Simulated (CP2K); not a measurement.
# NEXAFS of indole from linear-response TDDFT, part 2 of 2

Aim: the absorption lines of gas-phase indole (N K edge), atom by atom, and how they depend on functional, basis and the core-level correction.

CP2K 2026.2; core excitations of indole by linear-response TDDFT with core-valence separation.

So far. Step 4 (GW2X correction, N K edge): Against PBEh(45%) in aug-cc-pVDZ, the leading line moves by +4.68 eV, to 403.04 eV. Step 5 (Another basis, N K edge): Against PBEh(45%) in aug-cc-pVDZ, the leading line moves by -0.47 eV, to 397.89 eV. The next line of N5 over the strength cut lies 1.12 eV higher, against 0.65.

## 6. Full TDDFT, N K edge

Level of this step: core excitations by linear-response TDDFT with core-valence separation, all-electron GAPW, PBEh(45%) (CP2K).

Changed: the Tamm–Dancoff approximation dropped. The orbitals of the earlier run with this functional and basis are copied in, so most of the SCF is skipped.

File run.inp:

```
&GLOBAL
  PROJECT mol
  RUN_TYPE ENERGY
  PRINT_LEVEL LOW
  PREFERRED_DIAG_LIBRARY SCALAPACK
&END GLOBAL
&FORCE_EVAL
  &DFT
    BASIS_SET_FILE_NAME EMSL_BASIS_SETS
    POTENTIAL_FILE_NAME POTENTIAL
    AUTO_BASIS RI_XAS MEDIUM
    CHARGE 0
    &MGRID
      CUTOFF 300
      REL_CUTOFF 50
      NGRIDS 5
    &END MGRID
    &QS
      METHOD GAPW
    &END QS
    &POISSON
      PERIODIC NONE
      PSOLVER WAVELET
    &END POISSON
    &SCF
      SCF_GUESS RESTART
      EPS_SCF 1.0E-07
      MAX_SCF 60
    &END SCF
    &XC
      &XC_FUNCTIONAL
        &HYB_GGA_XC_PBEH
          _BETA 0.45
        &END HYB_GGA_XC_PBEH
      &END XC_FUNCTIONAL
      &HF
        FRACTION 0.45
        &MEMORY
          MAX_MEMORY 6000
        &END MEMORY
      &END HF
    &END XC
    &XAS_TDP
      &DONOR_STATES
        DEFINE_EXCITED BY_INDEX
        ATOM_LIST 5
        STATE_TYPES 1s
        N_SEARCH 9
        LOCALIZE
      &END DONOR_STATES
      TAMM_DANCOFF F
      N_EXCITED 30
      GRID N 150 200
      &KERNEL
        RI_REGION 3
        &XC_FUNCTIONAL
          &HYB_GGA_XC_PBEH
            _BETA 0.45
          &END HYB_GGA_XC_PBEH
        &END XC_FUNCTIONAL
        &EXACT_EXCHANGE
          FRACTION 0.45
        &END EXACT_EXCHANGE
      &END KERNEL
    &END XAS_TDP
    &LOCALIZE
    &END LOCALIZE
  &END DFT
  &SUBSYS
    &CELL
      ABC 15 15 15
      PERIODIC NONE
    &END CELL
    &TOPOLOGY
      &CENTER_COORDINATES
      &END CENTER_COORDINATES
    &END TOPOLOGY
    &COORD
      C    -2.149052   -0.523338   -0.016128
      C    -2.019461    0.867352    0.195365
      C    -0.767242    1.474758    0.252557
      C     0.354269    0.653708    0.088881
      N     1.701158    0.963677    0.094105
      C     2.442773   -0.190317   -0.103061
      C     1.589064   -1.260830   -0.243385
      C     0.250829   -0.753763   -0.124380
      C    -1.030602   -1.335491   -0.176257
      H    -3.145572   -0.962876   -0.055699
      H    -2.914789    1.476724    0.317098
      H    -0.667385    2.548304    0.416346
      H     2.087848    1.888541    0.232478
      H     3.526248   -0.148126   -0.127542
      H     1.885070   -2.290576   -0.410838
      H    -1.143157   -2.407748   -0.339538
    &END COORD
    &KIND C
      BASIS_SET aug-cc-pVDZ
      POTENTIAL ALL
    &END KIND
    &KIND N
      BASIS_SET aug-cc-pVDZ
      POTENTIAL ALL
    &END KIND
    &KIND H
      BASIS_SET aug-cc-pVDZ
      POTENTIAL ALL
    &END KIND
  &END SUBSYS
&END FORCE_EVAL
```

Command:

```bash
$ OMP_NUM_THREADS=2 cp2k.psmp -i run.inp -o run.out
```

Numbers of over 12 decimals in the logs are rounded to 6 here.

Log:

```text
 [... SCF ...]
 Total energy:                                              -363.470596
 [...]
  # Start of calculations for donor state of type 1s for atom   5 of kind N
    The following localized MO(s) have been associated with the donor state(s)
    based on the overlap with the components of a minimal STO basis:
                                             Spin   MO index     overlap(sum)
                                                1          1          0.98971
    The next best overlap for spin 1 is 0.00000 for MO with index    1
    Mulliken population analysis retricted to the associated MO(s) yields:
                                                  Spin  MO index     charge
                                                     1         1      0.989
    Calculations done:
    First singlet XAS excitation energy (eV):                398.359860
  !===========================================================================!
  !     End of TDDFPT driven X-rays absorption spectroscopy calculations      !
  !===========================================================================!
 ENERGY| Total FORCE_EVAL ( QS ) energy [hartree]           -363.470596
```

Run time: 46 s. Hardware: 2 threads of Intel Xeon 6975P-C (Granite Rapids), shared host; peak memory 4.2 GiB; 84 s of CPU time.

Against PBEh(45%) in aug-cc-pVDZ, the leading lines stay where they were.

## 7. A changed run, N K edge

In this try the input is made faulty on purpose, to show what that does.

File run.inp:

```
&GLOBAL
  PROJECT mol
  RUN_TYPE ENERGY
  PRINT_LEVEL LOW
  PREFERRED_DIAG_LIBRARY SCALAPACK
&END GLOBAL
&FORCE_EVAL
  &DFT
    BASIS_SET_FILE_NAME EMSL_BASIS_SETS
    POTENTIAL_FILE_NAME POTENTIAL
    AUTO_BASIS RI_XAS MEDIUM
    CHARGE 0
    &MGRID
      CUTOFF 300
      REL_CUTOFF 50
      NGRIDS 5
    &END MGRID
    &QS
      METHOD GAPW
    &END QS
    &POISSON
      PERIODIC NONE
      PSOLVER WAVELET
    &END POISSON
    &SCF
      SCF_GUESS RESTART
      EPS_SCF 1.0E-07
      MAX_SCF 60
    &END SCF
    &XC
      &XC_FUNCTIONAL
        &HYB_GGA_XC_PBEH
          _BETA 0.45
        &END HYB_GGA_XC_PBEH
      &END XC_FUNCTIONAL
      &HF
        FRACTION 0.45
        &MEMORY
          MAX_MEMORY 6000
        &END MEMORY
      &END HF
    &END XC
    &XAS_TDP
      &DONOR_STATES
        DEFINE_EXCITED BY_INDEX
        ATOM_LIST 5
        STATE_TYPES 1s
        N_SEARCH 9
        LOCALIZE
      &END DONOR_STATES
      TAMM_DANCOFF T
      N_EXCITED 30
      GRID N 10 15
      &KERNEL
        RI_REGION 3
        &XC_FUNCTIONAL
          &HYB_GGA_XC_PBEH
            _BETA 0.45
          &END HYB_GGA_XC_PBEH
        &END XC_FUNCTIONAL
        &EXACT_EXCHANGE
          FRACTION 0.45
        &END EXACT_EXCHANGE
      &END KERNEL
    &END XAS_TDP
    &LOCALIZE
    &END LOCALIZE
  &END DFT
  &SUBSYS
    &CELL
      ABC 15 15 15
      PERIODIC NONE
    &END CELL
    &TOPOLOGY
      &CENTER_COORDINATES
      &END CENTER_COORDINATES
    &END TOPOLOGY
    &COORD
      C    -2.149052   -0.523338   -0.016128
      C    -2.019461    0.867352    0.195365
      C    -0.767242    1.474758    0.252557
      C     0.354269    0.653708    0.088881
      N     1.701158    0.963677    0.094105
      C     2.442773   -0.190317   -0.103061
      C     1.589064   -1.260830   -0.243385
      C     0.250829   -0.753763   -0.124380
      C    -1.030602   -1.335491   -0.176257
      H    -3.145572   -0.962876   -0.055699
      H    -2.914789    1.476724    0.317098
      H    -0.667385    2.548304    0.416346
      H     2.087848    1.888541    0.232478
      H     3.526248   -0.148126   -0.127542
      H     1.885070   -2.290576   -0.410838
      H    -1.143157   -2.407748   -0.339538
    &END COORD
    &KIND C
      BASIS_SET aug-cc-pVDZ
      POTENTIAL ALL
    &END KIND
    &KIND N
      BASIS_SET aug-cc-pVDZ
      POTENTIAL ALL
    &END KIND
    &KIND H
      BASIS_SET aug-cc-pVDZ
      POTENTIAL ALL
    &END KIND
  &END SUBSYS
&END FORCE_EVAL
```

Log:

```text
 [... SCF ...]
 Total energy:                                              -363.470596
 [...]
  # Start of calculations for donor state of type 1s for atom   5 of kind N
    The following localized MO(s) have been associated with the donor state(s)
    based on the overlap with the components of a minimal STO basis:
                                             Spin   MO index     overlap(sum)
                                                1          1          0.98971
    The next best overlap for spin 1 is 0.00000 for MO with index    1
    Mulliken population analysis retricted to the associated MO(s) yields:
                                                  Spin  MO index     charge
                                                     1         1      0.989
    Calculations done:
    First singlet XAS excitation energy (eV):                398.370332
  !===========================================================================!
  !     End of TDDFPT driven X-rays absorption spectroscopy calculations      !
  !===========================================================================!
 ENERGY| Total FORCE_EVAL ( QS ) energy [hartree]           -363.470596
```

It took 44 s on 2 threads; peak memory 4 GiB.

The input has a fault: the atomic grid of the kernel is far too coarse. Against PBEh(45%) in aug-cc-pVDZ, the leading line moves by +0.01 eV, to 398.37 eV.

| atom | energy (eV) | states | strength, one atom |
| --- | --- | --- | --- |
| N5 (bonded to 2 C and H) | 398.37 | 1 | 0.0260 |
|  | 399.02 | 1 | 0.0146 |
|  | 399.88 | 1 | 0.0030 |
|  | 400.91 | 1 | 0.0015 |

## 8. The N K edge level by level

| level | exact exchange (%) | N5 (eV) |
| --- | --- | --- |
| PBEh(45%) | 45 | 398.36 |
| PBEh(45%) + GW2X | 45 | 403.04 |

Leading lines.

## 9. What came out

- N 1s ionisation energy, PBEh(45%) + GW2X: N5 406.42 eV
- N K edge, leading lines, PBEh(45%) + GW2X: N5 403.04 eV

In words: Not shown: BHandHLYP + GW2X at the N K edge and BHandHLYP at the N K edge, which gave a spurious low root or one that runs against the share of exact exchange. Lines are vertical, at one geometry, with no vibrational structure. GW2X ionisation energies and lines can be off by 1 to 2 eV either way, and a good line position may hide errors that cancel. These values hold no scalar relativity, about 0.2 eV for N 1s. Rydberg lines, and the discretised continuum above threshold, depend on the basis and the box.

[Banner, clock and machine lines of the logs are left out without a mark of their own.]

[Logs are printed without paths, hosts, clocks, repeated set-up lines and the standing remarks that a program may print on its own settings, such as how far it seeks lower states.]

[Hosts, paths, dates, database ids (printed as entryN), source tags and the programs' standing remarks are cut or masked in the printed files.]
